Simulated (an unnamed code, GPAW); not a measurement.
# Ballistic transport through a Nb chain with one O atom in line, from relaxation to T(E), part 3 of 3

Aim: the conductance of a Nb chain with one O atom in line after relaxation, and whether geometry, basis or functional moves it most.

GPAW 26.7.0 and the unnamed code; unnamed-code plane waves; relaxation of the junction with the lead ends held (the session's first sound run).

So far, transmission at the Fermi level (one spin): step 3 (plane waves, PBE) 0.217; step 5 (GPAW, szp: basis = "szp(dzp)", PBE, GPAW) 0.255; step 6 (GPAW, sz: basis = "sz(dzp)", PBE, GPAW) 0.254; step 7 (LDA in the dzp basis: xc = "LDA") 0.295; step 8 (without the relaxation: geometry = "as built", PBE, GPAW) 3.59.

## 11. A varied run

One more run, with changed settings.

This step: GPAW LCAO, PAW setups; Landauer transmission from Green's functions with principal layers (ASE), zero bias (GPAW 26.7.0).

run.py reads:

```python
import json
import numpy as np
from ase import Atoms
from ase.transport.calculators import TransportCalculator
from gpaw import GPAW, FermiDirac
from gpaw.lcao.tools import get_lcao_hamiltonian
from scipy.linalg import eigh

# The junction with lead layers at both ends, along the third cell vector
device = Atoms(
    ['Nb', 'Nb', 'Nb', 'Nb', 'Nb', 'Nb', 'Nb', 'Nb', 'O', 'Nb', 'Nb', 'Nb', 'Nb', 'Nb', 'Nb', 'Nb', 'Nb'],
    positions=[
        [4.50000, 4.50000, 1.17500],
        [4.50000, 4.50000, 3.52500],
        [4.50000, 4.50000, 5.87500],
        [4.50000, 4.50000, 8.22500],
        [4.50000, 4.50000, 10.57500],
        [4.50000, 4.50000, 12.92500],
        [4.34061, 4.75871, 16.61566],
        [4.24308, 4.90870, 18.63405],
        [4.17947, 5.00922, 20.79634],
        [4.59211, 4.44297, 22.51325],
        [3.51988, 5.90505, 24.02887],
        [4.50000, 4.50000, 25.56380],
        [4.50000, 4.50000, 27.91380],
        [4.50000, 4.50000, 30.26380],
        [4.50000, 4.50000, 32.61380],
        [4.50000, 4.50000, 34.96380],
        [4.50000, 4.50000, 37.31380]],
    cell=[[9.0, 0.0, 0.0], [0.0, 9.0, 0.0], [0.0, 0.0, 38.4888]],
    pbc=True)

# One principal layer of the lead: the first 5 atoms of the device
lead = Atoms(
    ['Nb', 'Nb', 'Nb', 'Nb', 'Nb'],
    positions=[
        [4.50000, 4.50000, 1.17500],
        [4.50000, 4.50000, 3.52500],
        [4.50000, 4.50000, 5.87500],
        [4.50000, 4.50000, 8.22500],
        [4.50000, 4.50000, 10.57500]],
    cell=[[9.0, 0.0, 0.0], [0.0, 9.0, 0.0], [0.0, 0.0, 11.75]],
    pbc=True)

settings = dict(mode='lcao', basis='dzp', xc='PBE', h=0.18,
                occupations=FermiDirac(0.1), maxiter=100,
                mixer=dict(beta=0.1, nmaxold=8, weight=100.0),
                convergence=dict(density=0.0001))
energies = np.arange(-2, 2 + 1e-9, 0.025)
eta = 0.0001
n1, n2 = 1, 1
# k and -k transmit alike, so half of the mesh across the current serves
mesh = [(i, j) for i in range(n1) for j in range(n2) if (i, j) <= (-i % n1, -j % n2)]
weights = np.array([1 if (i, j) == (-i % n1, -j % n2) else 2 for i, j in mesh]) / (n1 * n2)


def ground_state(atoms, size, txt):
    atoms.calc = GPAW(kpts={'size': size, 'gamma': True}, symmetry={'tolerance': 1e-3}, txt=txt, **settings)
    atoms.get_potential_energy()
    return atoms.calc.get_fermi_level()


def blocks(atoms, fermi, points, nz, cells):
    """H - E_F S and S between cell 0 and the cells above it, at each point across the current."""
    kz = np.arange(nz) / nz
    calc = atoms.calc.fixed_density(kpts=[(*k, z) for k in points for z in kz], symmetry='off', txt=None)
    H, S = get_lcao_hamiltonian(calc)
    H = (H - fermi * S).reshape(len(H), len(points), nz, *S.shape[1:])
    S = S.reshape(H.shape[1:])
    phases = [np.exp(-2j * np.pi * kz * R) / nz for R in cells]
    return [(np.einsum('skzij,z->ksij', H, p), np.einsum('kzij,z->kij', S, p)) for p in phases]


def pair(a, b):
    return np.block([[a, b], [b.T.conj(), a]])


def count_channels(h, s, cells, nk=240):
    """Half the number of times that the lead's bands cross each energy, unfolded to its shortest repeat."""
    b = len(h) // cells
    bands = []
    for k in (np.arange(nk + 1) + 0.5) / nk:
        hk, sk = h[:b, :b].copy(), s[:b, :b].copy()
        for R in range(1, cells):
            phase, block = np.exp(2j * np.pi * k * R), slice(R * b, (R + 1) * b)
            hk += h[:b, block] * phase + (h[:b, block] * phase).T.conj()
            sk += s[:b, block] * phase + (s[:b, block] * phase).T.conj()
        w, u = eigh(sk)
        x = u[:, w > 1e-5] / w[w > 1e-5]**0.5  # drop near-dependent combinations
        bands.append(np.r_[eigh(x.T.conj() @ hk @ x, eigvals_only=True), [1e9] * (w <= 1e-5).sum()])
    below = np.array(bands)[:, :, None] < energies
    return (below[1:] != below[:-1]).sum((0, 1)) / 2


fermi_lead = ground_state(lead, (1, 1, 1), 'lead.txt')
fermi_device = ground_state(device, (1, 1, 2), 'device.txt')
T, channels, eigen, tail, misfit, shifts = [], [], [], 0.0, 0.0, []
for first in range(0, len(mesh), 384):
    points = [(i / n1, j / n2) for i, j in mesh[first:first + 384]]
    (H0k, S0k), (H1k, S1k), (H2k, _) = blocks(lead, fermi_lead, points, 5, range(3))
    [(Hk, Sk)] = blocks(device, fermi_device, points, 2, [0])
    tail = max(tail, abs(H2k).max())
    for H0, S0, H1, S1, H, S in zip(H0k, S0k, H1k, S1k, Hk, Sk):
        n = len(S0)
        # Shift the lead onto the potential of the device's first layer
        shift = ((H[:, 0, 0] - H0[:, 0, 0]) / S0[0, 0]).real.mean()
        shifts.append(shift)
        misfit = max(misfit, abs(H[:, :n, :n] - H0 - shift * S0).max())
        Tk, Ck, Ek = [], [], []
        for s in range(len(H)):
            t = s % len(H0)  # a lead without moments serves both spins
            h1, s1 = pair(H0[t] + shift * S0, H1[t] + shift * S1), pair(S0, S1)
            leads = dict(h1=h1, s1=s1, energies=energies, eta=eta, eta1=eta, eta2=eta)
            calc = TransportCalculator(h=H[s], s=S, eigenchannels=3, **leads)
            Tk.append(calc.get_transmission())
            Ek.append(np.sort(calc.eigenchannels_ne, axis=0)[::-1])
            Ck.append(count_channels(h1, s1, 10))
        T.append(Tk)
        channels.append(Ck)
        eigen.append(Ek)
T, channels = np.array(T), np.array(channels)
mean, open_channels = np.einsum('kse,k->se', T, weights), np.einsum('kse,k->se', channels, weights)

print(f'basis functions: device {len(S)}, principal layer {n}')
print(f'Fermi level: lead {fermi_lead:.4f} eV, device {fermi_device:.4f} eV; lead shifted by {np.mean(shifts):.4f} eV')
print(f'largest coupling past the next layer {tail:.2e} eV, largest misfit of the first layer {misfit:.3f} eV')
print('  E-E_F (eV)   ' + 'T (one spin)  channels')
for e, t, c in zip(energies, mean.T, open_channels.T):
    print(f'{e:10.3f}  ', *[f'{x:11.4e}' for x in t], *[f'{x:9.4f}' for x in c])

kT = 8.617333e-5 * 300
fine = np.linspace(energies[0], energies[-1], 4001)
both = np.exp(np.interp(fine, energies, np.log(np.maximum(mean.sum(0) * 2 / len(mean), 1e-30))))
fermi = lambda mu: 1 / (1 + np.exp(np.clip((fine - mu) / kT, -200, 200)))
slope = fermi(0) * (1 - fermi(0)) / kT
G = np.trapezoid(both * slope, fine) / 2
seebeck = -np.trapezoid(both * slope * fine, fine) / (2 * G * 300) * 1e6
print(f'conductance at 300 K: {G:.5g} G0 a cell; thermopower {seebeck:.4g} uV/K')
bias = [0.1, 0.2, 0.5, 1.0, 1.5, 2.0]
current = [38.74 * np.trapezoid(both * (fermi(V / 2) - fermi(-V / 2)), fine) for V in bias]
for V, I in zip(bias, current):
    print(f'current from the zero-bias T(E) at {V} V: {I:.5g} uA')
zero = abs(energies).argmin()
json.dump(dict(energies=energies.tolist(), T=mean.tolist(), channels=open_channels.tolist(), G=G, seebeck=seebeck,
               bias=bias, current=current, tail=tail, misfit=misfit, shift=np.mean(shifts), n_device=len(S), n_lead=n,
               fermi=[fermi_lead, fermi_device], energy=device.get_potential_energy(),
               moments=device.get_magnetic_moments().tolist(), mesh=mesh, weights=weights.tolist(),
               T_k=T[:, :, zero].tolist(), eigen=np.array(eigen[0]).tolist()), open('result.json', 'w'))
```

The run is started by

```console
> OMP_NUM_THREADS=1 OPENBLAS_NUM_THREADS=1 python run.py
```

The run finished. A setting was moved off its sound value on purpose, so it serves as a test and not as the result.

The fault put into the input: one k-point along the lead (lead_nz = 1).

The two runs compared:

| quantity | this run | sound run | difference |
| --- | --- | --- | --- |
| conductance (G₀) | 0.29927 | 0.29540 | 0.00387 |
| largest coupling past the next principal layer (eV) | 3.274e-7 | 3.090e-7 | 1.8e-8 |
| largest misfit of the first principal layer (eV) | 0.19327 | 0.19934 | -0.00607 |
| shift that aligns the lead (eV) | 0.24402 | -0.015797 | 0.260 |
| transmission at the Fermi level (one spin) | 0.27660 | 0.27390 | 0.00270 |

One result that differs is the shift that aligns the lead, 0.244 eV against -0.0158 eV.

## 12. What came out

```json
{
 "conductance": "0.295 G₀",
 "transmission at the Fermi level, mean of the spins": "0.274"
}
```

**Reading.** In the dzp basis the junction conducts 0.295 G₀ at 300 K, with T = 0.274 a spin at the Fermi level; the sz basis reaches that conductance within 10 %. Relaxation moved atoms by up to 1.9 Å and took the conductance from 3.57 to 0.295 G₀, as a ratio a larger change than the step from dzp to the minimal basis. Plane waves (PBE) give T = 0.217 there. At the Fermi level one eigenchannel carries the current (0.27). Measured against the first run (pw-pbe), the nearest curve is that of dzp (r.m.s. 0.14) and the farthest that of asbuilt (2.1). Wall time: 199 s (pw-pbe), on a shared host; the plane-wave run used 4 threads. Moves of this size go well beyond a change of bond lengths: the free chain atoms or the scatterer took up a new arrangement, and the name in the title describes the start. The leads kept an estimated spacing and the cell its length, so the junction may be under some tension or compression. The run had no spin polarisation, so a magnetic state, which chains and small molecules with open shells often have, wasn't tested. An evenly spaced straight chain is an idealisation: free chains tend to dimerise, zigzag or, where a band edge lies near the Fermi level, turn magnetic. The currents use the zero-bias T(E) throughout, which holds only while the bias is small against the distance to the nearest feature. Within about eight thermal energies of the Fermi level ln T(E) bends sharply from one computed energy to the next, or the lead's channel count changes, so the thermal averages, above all the thermopower, rest on an interpolation that may be rough.

[Logs are printed without paths, hosts, clocks, repeated set-up lines and the standing remarks that a program may print on its own settings, such as how far it seeks lower states.]

[Hosts, paths, dates, database ids (printed as entryN), source tags and the programs' standing remarks are cut or masked in the printed files.]
